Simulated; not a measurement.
## One crystal, many levels of theory: GaS/GaS (GaSe type multilayer)

Wanted: a ladder of band gaps for GaS/GaS (GaSe type multilayer), cheapest first.

Calculated with an electronic-structure code; density functionals, hybrids and G0W0, plane waves, PAW.

## Step 1: Set-up

The cell holds 8 atoms: 4 Ga and 4 S. Its edges and angles: a = 3.593 Å, b = 3.593 Å, c = 47.900 Å, α = 90.0°, β = 90.0°, γ = 120.0°. Regions: layer 1 (GaS), 4 atoms (2 Ga and 2 S); layer 2 (GaS), 4 atoms (2 Ga and 2 S). Vacuum lies along c.

The structure was relaxed with PBE-D3(BJ). The runs that relaxed it are not among those shown. The Coulomb interaction is cut off across the vacuum.

## Step 2: PBE on the 6×6×1 mesh

The cheap functional maps the bands first; the places of the edges decide which points the dearer methods must see.

This step: DFT, PBE, plane waves, PAW; PAW set soft_1.

The input, input.yaml:

```yaml
crystal:
  lattice:
    - [3.592628867, 0.0, 0.0]
    - [-1.7963144335, 3.1113078652, 0.0]
    - [0.0, 0.0, 47.9]
  atoms:
    - { symbol: Ga, position: [0.3333333333, 0.6666666667, 0.444875124] }
    - { symbol: Ga, position: [0.3333333333, 0.6666666667, 0.393736938] }
    - { symbol: S, position: [0.6666666667, 0.3333333333, 0.467582251] }
    - { symbol: S, position: [0.6666666667, 0.3333333333, 0.3709468182] }
    - { symbol: Ga, position: [0.6666666667, 0.3333333333, 0.606263062] }
    - { symbol: Ga, position: [0.6666666667, 0.3333333333, 0.555124876] }
    - { symbol: S, position: [0.3333333333, 0.6666666667, 0.6290531818] }
    - { symbol: S, position: [0.3333333333, 0.6666666667, 0.532417749] }
  periodic: [true, true, false]
kpoints:
  mp_grid: { grid: [6, 6, 1] }
  band_path:
    path:
      - [0, 0, 0]
      - [0.5, 0, 0]
      - [0.3333333333333, 0.3333333333333, 0]
      - [0, 0, 0]
    npoints: 10
hamiltonian:
  xc: pbe
  pseudopotentials: { kind: paw, paw: { folder: soft_1 } }
scf:
  occupations: { method: fermi_dirac, width: 0.02 }
  n_extra_bands: 6
output:
  eigenvalues: true
  write_density: true
  write_potential: true
  elf: true
  volumetric_format: npy
```

On the command line:

```console
$ dft run input.yaml --threads 3 --pin off --max-ram 92160MiB --backend cuda --events-out ev --progress --plain --runs-dir out --devices 1 --max-vram 13GiB
```

Numbers of over 12 decimals in the logs are rounded to 6 here.

What it wrote:

```text
scf.n_extra_bands = 6 over 38 filled bands (N_el = 76.0): the run solves 44 bands
GPUs: using 1 of 1 available (devices: 1).
Engine: dft, x86_64-unknown-linux-gnu
Pseudopotentials: kind: paw
Pseudopotential: Ga, paw, valence charge 13, recommended cutoff 420 eV (normal), soft_1/Ga.paw
Pseudopotential: S, paw, valence charge 6, recommended cutoff 420 eV (normal), soft_1/S.paw
Functional definition: PBE
  parameter kappa = 0.804
  parameter beta = 0.066725
  exchange = pbe_x(kappa = kappa, mu = beta*pi^2/3)
  correlation = pbe_c(beta = beta)
device memory: the entry about to start is reckoned to put 5.9 GiB on a device that reports 61.9 GiB free (of which the cap on the GPU budget leaves the run 13.0 GiB)
GPU FFT provider: cuFFT
GPU libraries: cuBLAS 13.8.2, cuFFT 12.4.0, cuSOLVER 12.3.4
Crystal: 8 atoms, lattice volume = 535.415 Å³
Basis set: ecut = 420 eV, 10265 PW (Γ)
Bands: 44, of which v1, the nominal top of the filled ones, is band 38 counted from 1 (37 counted from 0)
Symmetry: 12 space group operations
Space group: P-3m1 (ITA 164), of the structure as read, at distance tolerance 8.1e-5 Å
k-points: 7 of 36
Non-local potential: Ga, projectors of the file, l = 0: 2, l = 1: 2, l = 2: 3, l = 3: 1
Non-local potential: S, projectors of the file, l = 0: 2, l = 1: 2, l = 2: 1
PAW form: soft (Blöchl's): semilocal exchange-correlation on the pseudo side does not see the compensation charge
PAW one-centre angular grid: Ga, 590 points (default); XC on 64 Gauss nodes
PAW one-centre angular grid: S, 110 points (default); XC on 64 Gauss nodes
Initial density: superposition of atomic densities (neutral atoms: chi_scale 0, normalization atom)
Initial wavefunctions: pseudopotential atomic-orbital guess
GPU buffer pool allocated for 202500 grid points (all kernels)
GPU transforms: local potential and band sums: pruned to the plane-wave sphere, on 25×25×324
Functional: x = pbe(κ = 0.804, μ = 0.219515), c = pbe(β = 0.066725)
SCF iter   1: F=—  HF=-18746.404907 eV  |F-HF|=—  |Δ(HF+E_count)|=         —  Δρ=2.49e-2  dr2=3.78e0  ethr=3.10e-3  ⟨swp⟩=12.6  Hψ=1878  notcnv=0
preconditioner: auto → Resta (q_TF=auto, 1.971 Å⁻¹)  ε∞=2.1  [insulator: Δε(μ)=2.366 eV  Ē_g=13.326 eV  σ=0.020 eV  W_gap=1.00  n_scr=30 (ndim 8)  ℏωp=14.0 eV  f_vac=0.665  D(μ)=0.00/eV (n_scr^D=0)  ε∞_Penn≈2.1  vacuum switching on, ρ_ref=1.3e-2 e/Å³]
SCF iter   2: F=—  HF=-18745.589180 eV  |F-HF|=—  |Δ(HF+E_count)|=   8.16e-1  Δρ=1.31e-2  dr2=7.18e-1  ethr=3.10e-3  ⟨swp⟩=4.9  Hψ=817  notcnv=0  defer=14
SCF iter   3: F=—  HF=-18745.540989 eV  |F-HF|=—  |Δ(HF+E_count)|=   4.82e-2  Δρ=5.66e-3  dr2=1.60e-1  ethr=9.45e-4  ⟨swp⟩=4.1  Hψ=670  notcnv=0  defer=14
SCF iter   4: F=—  HF=-18745.531348 eV  |F-HF|=—  |Δ(HF+E_count)|=   9.64e-3  Δρ=1.58e-3  dr2=9.52e-3  ethr=2.11e-4  ⟨swp⟩=3.6  Hψ=722  notcnv=0  defer=14
SCF iter   5: F=—  HF=-18745.532157 eV  |F-HF|=—  |Δ(HF+E_count)|=   8.09e-4  Δρ=4.05e-4  dr2=2.81e-3  ethr=1.25e-5  ⟨swp⟩=3.0  Hψ=800  notcnv=0  defer=14
SCF iter   6: F=—  HF=-18745.531763 eV  |F-HF|=—  |Δ(HF+E_count)|=   3.94e-4  Δρ=1.98e-4  dr2=5.22e-4  ethr=3.70e-6  ⟨swp⟩=2.6  Hψ=625  notcnv=0  defer=14
SCF iter   7: F=—  HF=-18745.531884 eV  |F-HF|=—  |Δ(HF+E_count)|=   1.21e-4  Δρ=9.43e-5  dr2=8.83e-5  ethr=6.86e-7  ⟨swp⟩=3.6  Hψ=636  notcnv=0  defer=14
SCF iter   8: F=—  HF=-18745.532074 eV  |F-HF|=—  |Δ(HF+E_count)|=   1.91e-4  Δρ=3.11e-5  dr2=7.73e-6  ethr=1.16e-7  ⟨swp⟩=2.9  Hψ=644  notcnv=0  defer=14
SCF iter   9: F=—  HF=-18745.532082 eV  |F-HF|=—  |Δ(HF+E_count)|=   7.54e-6  Δρ=5.92e-6  dr2=3.40e-7  ethr=1.02e-8  ⟨swp⟩=3.0  Hψ=662  notcnv=0  defer=14
SCF iter  10: F=-18745.532082 eV  HF=-18745.532082 eV  |F-HF|=1.99e-9  |Δ(HF+E_count)|=   2.02e-7  Δρ=1.43e-6  dr2=1.13e-8  ethr=1.32e-10  ⟨swp⟩=16.3  Hψ=1327  notcnv=0
SCF 1 converged in 10 iterations: F = -18745.532082 eV  dr2 = 1.13e-8
[...]
device memory: the entry about to start is reckoned to put 4.2 GiB on a device that reports 69.3 GiB free (of which the cap on the GPU budget leaves the run 13.0 GiB)
NSCF: frozen V_eff on 31 k-points
WARN: The output density's exchange-correlation potential varies sharply where the density is thin. Do not read a vacuum level from v_tot or v_xc, or from such a field of the output density. On a cell that repeats whose density bears no net charge and no dipole along the vacuum's axis use v_es (v_loc + v_h of the components); under efield.dipole_correction with no amplitude use v_es + v_field, which holds any externa [...]
SCF converged after 10 iterations
Free energy (F): -18745.532082 eV
Harris-Foulkes:  -18745.532082 eV  (|F-HF|=1.99e-9)
Internal energy: -18745.532082 eV  (E = F + TS)
E sigma→0 (E₀):  -18745.532082 eV
Fermi energy:    -4.923382 eV
--- Per-component energies (eV) ---
  E_band       = -1219.071115
  E_kinetic    = 867.848832
  E_local      = -339622.513348  (includes V_loc(G=0)·N_el)
  E_nonlocal   = -233.489173
  E_hartree    = 169994.447970
  E_xc         = -607.604024
  E_vxc        = -552.841357  (∫ρ·V_xc dr)
  E_paw        = -10400.406274  (= ΣΔE_a)
  E_vpaw       = -1666.974206  (= ΣTr[D̂ρ^β])
  E_aug_tail   = -0.000848  (compensation charges beyond the density's cutoff)
  E_ewald      = 161256.184782
  E_smearing   = -0.000000  (= −TS)
  E_closure    = 0.000000  (closes the sum)
  Σ components = -18745.532082   (vs F -18745.532082, Δ=0.00e0)
--- Band table (eV; the first three rows and the last of 7) ---
  k-point 0: bands = [... 34 lower, -6.9813, -6.9813, -6.6793, -5.9757, -3.7800, -3.4101, -2.6731, -2.5627, ... 2 higher]
  k-point 1: bands = [... 34 lower, -7.3746, -7.3232, -6.4376, -6.0029, -2.7709, -2.6496, -2.4260, -2.2781, ... 2 higher]
  k-point 2: bands = [... 34 lower, -7.9604, -7.8935, -6.7342, -6.6838, -3.6348, -3.3630, -3.1514, -2.9552, ... 2 higher]
  k-point 6: bands = [... 34 lower, -7.9200, -7.9200, -7.5324, -7.5324, -3.6711, -3.4074, -2.3834, -2.3834, ... 2 higher]
```

The job ended after 6.8 s (1 × NVIDIA H100 80GB HBM3 (shared by 6 runs) with 3 threads of AMD EPYC 7R13 (Zen 3), shared host; peak memory 1 GiB; 5.6 s of CPU time).

Reading the cycles: dr2 is the Hartree energy of the density residual (eV), the measure of convergence; HF is the Harris–Foulkes estimate of the energy, which meets the free energy F at convergence.

Numbers from this step:

* filled bands: 38
* gap: 2.079 eV
* valence top at: k = (0.100, 0.000, 0.000)
* conduction bottom at: M
* least direct gap: 2.196 eV
* cell height: 47.9 Å
* thickness between outer atoms: 12.36 Å
* ionisation potential (top face): 5.947 eV
* electron affinity (top face): 3.868 eV

The gap is indirect, with the least direct gap 0.12 eV higher.

## Step 3: PBE+SOC on the 6×6×1 mesh

Spin-orbit coupling can split or shift the edges; a non-collinear run measures by how much.

This step: DFT, PBE with spin-orbit coupling, plane waves, PAW; PAW set soft_1.

input.yaml, as its differences from that of step 2:

```diff
@@ -19,18 +19,17 @@
     path:
-      - [0, 0, 0]
-      - [0.5, 0, 0]
-      - [0.3333333333333, 0.3333333333333, 0]
-      - [0, 0, 0]
-    npoints: 10
+      - [0.0, 0.0, 0.0]
+      - [0.5, 0.0, 0.0]
+      - [0.3333333333, 0.3333333333, 0.0]
+      - [0.1, 0.0, 0.0]
+    npoints: 1
 hamiltonian:
   xc: pbe
-  pseudopotentials: { kind: paw, paw: { folder: soft_1 } }
+  pseudopotentials: { kind: paw_fr, paw: { folder: soft_1 } }
 scf:
-  occupations: { method: fermi_dirac, width: 0.02 }
-  n_extra_bands: 6
+  occupations: { method: fixed }
+  n_extra_bands: 12
+magnetization:
+  noncollinear: true
+  spin_orbit: true
 output:
   eigenvalues: true
-  write_density: true
-  write_potential: true
-  elf: true
-  volumetric_format: npy
```

What it wrote:

```text
[...]
GPUs: using 1 of 1 available (devices: 1).
[...]
non-collinear run that drives no moment, with spin-orbit: no starting moment large enough to seed its density (crystal.atoms[].spin), no starting occupations that ask for one, no magnetisation constraint and no magnetic field, so the semilocal B_xc is pinned to zero
[...]
GPU FFT provider: cuFFT
GPU libraries: cuBLAS 13.8.2, cuFFT 12.4.0, cuSOLVER 12.3.4
Crystal: 8 atoms, lattice volume = 535.415 Å³
Basis set: ecut = 420 eV, 10265 PW (Γ)
Bands: 88, of which v1, the nominal top of the filled ones, is band 76 counted from 1 (75 counted from 0)
Symmetry: 12 space group operations + 12 with time reversal
[...]
k-points: 7 of 36
Projection manifold: j_resolved (fully-relativistic pseudo-atomic orbitals)
[...]
GPU buffer pool allocated for 202500 grid points (all kernels)
[...]
site 3: m = (+0.0000, +0.0000, +0.0000) μB, |m| = 0.0000 μB  (R = 0.97 Å)
  site 4: m = (+0.0000, +0.0000, +0.0000) μB, |m| = 0.0000 μB  (R = 0.97 Å)
  site 5: m = (+0.0000, +0.0000, +0.0000) μB, |m| = 0.0000 μB  (R = 0.97 Å)
  site 6: m = (+0.0000, +0.0000, +0.0000) μB, |m| = 0.0000 μB  (R = 0.97 Å)
  site 7: m = (+0.0000, +0.0000, +0.0000) μB, |m| = 0.0000 μB  (R = 0.97 Å)
Free energy (F): -18745.874207 eV
[...]
Internal energy: -18745.874207 eV  (E = F + TS)
E sigma→0 (E₀):  -18745.874207 eV
Fermi energy:    -5.973274 eV
[...]
--- Band table (eV; the first three rows and the last of 7) ---
  k-point 0: bands = [... 72 lower, -6.6739, -6.6739, -5.9733, -5.9733, -3.7794, -3.7794, -3.4098, -3.4098, ... 8 higher]
  k-point 1: bands = [... 72 lower, -6.4363, -6.4363, -6.0019, -6.0019, -2.7704, -2.7704, -2.6494, -2.6494, ... 8 higher]
  k-point 2: bands = [... 72 lower, -6.7334, -6.7334, -6.6831, -6.6831, -3.6347, -3.6347, -3.3630, -3.3630, ... 8 higher]
  k-point 6: bands = [... 72 lower, -7.5424, -7.5424, -7.5226, -7.5226, -3.6708, -3.6708, -3.4063, -3.4063, ... 8 higher]
[key lines of the parts left out:]
SCF converged after 11 iterations
Magnetization: |M| = 0.0000 μB,  M = (+0.0000, +0.0000, +0.0000) μB
```

The job ended after 14 s (1 × NVIDIA H100 80GB HBM3 (shared by 6 runs) with 3 threads; peak memory 1.1 GiB).

Numbers from this step:

| Item | Value |
| --- | --- |
| gap | 2.078 eV |
| valence top at | k = (0.100, 0.000, 0.000) |
| conduction bottom at | M |
| least direct gap | 2.194 eV |
| cell height | 47.9 Å |
| thickness between outer atoms | 12.36 Å |
| ionisation potential (top face) | 5.946 eV |
| electron affinity (top face) | 3.867 eV |

The gap is that of PBE.

## Step 4: HSE06 on the 6×6×1 mesh

The screened hybrid is the usual rung above semilocal functionals: a quarter of exact exchange, cut off beyond a few ångström.

This step: DFT, HSE06, plane waves, PAW; PAW set soft_1.

input.yaml, as its differences from that of step 3:

```diff
@@ -25,10 +25,7 @@
 hamiltonian:
-  xc: pbe
-  pseudopotentials: { kind: paw_fr, paw: { folder: soft_1 } }
+  xc: hse06
+  pseudopotentials: { kind: paw, paw: { folder: soft_1 } }
 scf:
   occupations: { method: fixed }
-  n_extra_bands: 12
-magnetization:
-  noncollinear: true
-  spin_orbit: true
+  n_extra_bands: 6
 output:
```

What it wrote:

```text
[...]
GPUs: using 1 of 1 available (devices: 1).
[...]
davidson cushion auto → on  (no smearing: the cushion is to keep the highest requested band from converging to the state above it; pin scf.eigensolver.cushion to override)
[...]
GPU FFT provider: cuFFT
GPU libraries: cuBLAS 13.8.2, cuFFT 12.4.0, cuSOLVER 12.3.4
Crystal: 8 atoms, lattice volume = 535.415 Å³
Basis set: ecut = 420 eV, 10265 PW (Γ)
[...]
k-point 0: bands = [... 34 lower, -7.6724, -7.6724, -7.2908, -6.5431, -3.3551, -2.9873, -2.2564, -2.1403, ... 2 higher]
  k-point 1: bands = [... 34 lower, -8.1002, -8.0432, -7.0558, -6.5938, -2.2959, -2.1774, -2.0659, -1.8951, ... 2 higher]
  k-point 2: bands = [... 34 lower, -8.7406, -8.6671, -7.3617, -7.3168, -3.4321, -3.1459, -2.7257, -2.5109, ... 2 higher]
  k-point 6: bands = [... 34 lower, -8.7369, -8.7369, -8.2171, -8.2171, -3.5547, -3.2813, -1.8851, -1.8851, ... 2 higher]
  the weakly bound empty levels are not read free of the cell's end (exact_exchange)
[key lines of the parts left out:]
Free energy (F): -18749.887495 eV
Fermi energy:    -6.543066 eV
```

The job ended after 45 s (1 × NVIDIA H100 80GB HBM3 (shared by 6 runs) with 3 threads; peak memory 2 GiB; 72 s of CPU time).

This step gave:

- gap: 2.805 eV
- valence top at: k = (0.100, 0.000, 0.000)
- conduction bottom at: M
- least direct gap: 3.188 eV
- ionisation potential (top face): 6.528 eV
- electron affinity (top face): 3.723 eV

The gap stands +0.73 eV against PBE.

## Step 5: G0W0@PBE, 6×6×1 mesh, 712 empty bands, screening to 70 eV, PAW set soft_1 files

Now the one-shot GW correction: screening in the RPA, then the self-energy of the levels asked for. This step takes PAW set soft_1 files.

This step: G0W0 on PBE, plane waves, PAW; PAW set soft_1.

input.yaml, as its differences from that of step 4:

```diff
@@ -17,11 +17,4 @@
   mp_grid: { grid: [6, 6, 1] }
-  band_path:
-    path:
-      - [0.0, 0.0, 0.0]
-      - [0.5, 0.0, 0.0]
-      - [0.3333333333, 0.3333333333, 0.0]
-      - [0.1, 0.0, 0.0]
-    npoints: 1
 hamiltonian:
-  xc: hse06
+  xc: pbe
   pseudopotentials: { kind: paw, paw: { folder: soft_1 } }
@@ -29,4 +22,8 @@
   occupations: { method: fixed }
-  n_extra_bands: 6
-output:
-  eigenvalues: true
+  convergence: { dr2_threshold: 1.0e-10 }
+gw:
+  n_empty_bands: 712
+  ecut_chi: 70.0
+  qp_bands: [v2, c2]
+  qp_kpoints: band_edges
+  screening: { model: contour_deformation }
```

What it wrote:

```text
GPUs: using 1 of 1 available (devices: 1).
[...]
GPU FFT provider: cuFFT
GPU libraries: cuBLAS 13.8.2, cuFFT 12.4.0, cuSOLVER 12.3.4
Crystal: 8 atoms, lattice volume = 535.415 Å³
Basis set: ecut = 420 eV, 10265 PW (Γ)
Bands: 46, of which v1, the nominal top of the filled ones, is band 38 counted from 1 (37 counted from 0)
Symmetry: 12 space group operations
[...]
k-points: 7 of 36
[...]
1    40     -2.6497   -10.4177    -3.7705   -15.0703  0.7736    -1.7545    -1.7675  root
[...]
6    37     -7.5324   -16.4076     1.8297   -13.8615  0.7581    -8.2583    -8.2488  root
     6    38     -7.5324   -16.4076     1.8297   -13.8615  0.7581    -8.2583    -8.2488  root
     6    39     -3.6711    -7.1624    -3.2940   -10.8055  0.7902    -3.3204    -3.3220  root
     6    40     -3.4074    -7.5334    -3.3528   -11.2721  0.7858    -3.0195    -3.0216  root
[key lines of the parts left out:]
SCF converged after 13 iterations
Free energy (F): -18745.532082 eV
Fermi energy:    -5.975696 eV
```

It took 55 s on 1 × NVIDIA H100 80GB HBM3 (shared by 6 runs) with 3 threads; peak memory 3 GiB; 89 s of CPU time.

This step gave:

* bands summed: 750
* plane waves in the screening matrix: 755
* G0W0 gap on the mesh: 3.098 eV
* k of the valence top: 0, 0, 0
* k of the conduction bottom: 0, -0.5, 0
* starting gap on the mesh: 2.108 eV
* least direct G0W0 gap on the computed points: 3.525 eV

The gap on the mesh goes from 2.11 eV to 3.10 eV, a correction of +0.99 eV. Between the two edge states, bare exchange in place of the xc potential would open the gap by 5.78 eV, and correlation takes back 4.79 eV. The start differs from the 2.08 eV found before because this mesh misses an edge.

## Step 6: The ladder

Times are wall times on 1 × NVIDIA H100 80GB HBM3 (shared by 6 runs) with 3 threads of AMD EPYC 7R13 (Zen 3), shared host, good to a factor of about two. G0W0 rows are gaps on the mesh, lowered by the amount that the mesh misses the start's edges, a rough step that assumes the same correction there, and left as they are where G0W0 moved an edge. Each GW time includes its own self-consistent start, and the row with a band path holds that path's cost.

```tsv
level	mesh	empty bands, cutoff	gap (eV)	least direct gap (eV)	time
PBE	6×6×1	-	2.08	2.20	6.8 s
PBE+SOC	6×6×1	-	2.08	2.19	14 s
HSE06	6×6×1	-	2.81	3.19	45 s
G0W0@PBE	6×6×1	712, 70 eV	3.07	-	55 s
```

## Step 7: Outcome

| Quantity | Value |
| --- | --- |
| PBE | 2.08 eV |
| PBE+SOC | 2.08 eV |
| HSE06 | 2.81 eV |
| G0W0@PBE | 3.07 eV (750 bands) |
| how G0W0 is read | gap on the mesh, lowered by the amount that the mesh misses the start's edges, a rough step that assumes the same correction there |
| known limits | not at the basis limit; coarse mesh for a sheet; no spin-orbit coupling |

No functional comes within 0.25 eV of G0W0@PBE. Of the functionals, HSE06 lies nearest G0W0@PBE (−0.26 eV). Spin-orbit coupling changes the PBE gap by −0.001 eV; only rows marked SOC hold it. Bands and cutoff are finite, so the gap is not at the basis limit. The miss can reach some tenths of an eV and take either sign; the mesh is an error of its own. The mesh in the plane is coarse for a sheet; gap and any exciton binding can still move on denser ones.

[Paths, hosts, dates, memory and timing lines, banners, echoed tables and standing remarks are left out of the program output.]

[Logs are printed without paths, hosts, clocks, repeated set-up lines and the standing remarks that a program may print on its own settings, such as how far it seeks lower states.]

[Runs of the session that timed out or met a known fault of the program may be left out.]

[Cells called generated may have been cut or substituted from an entry of the Crystallography Open Database or the Materials Project.]

[Hosts, paths, dates, database ids (printed as entryN), source tags and the programs' standing remarks are cut or masked in the printed files.]
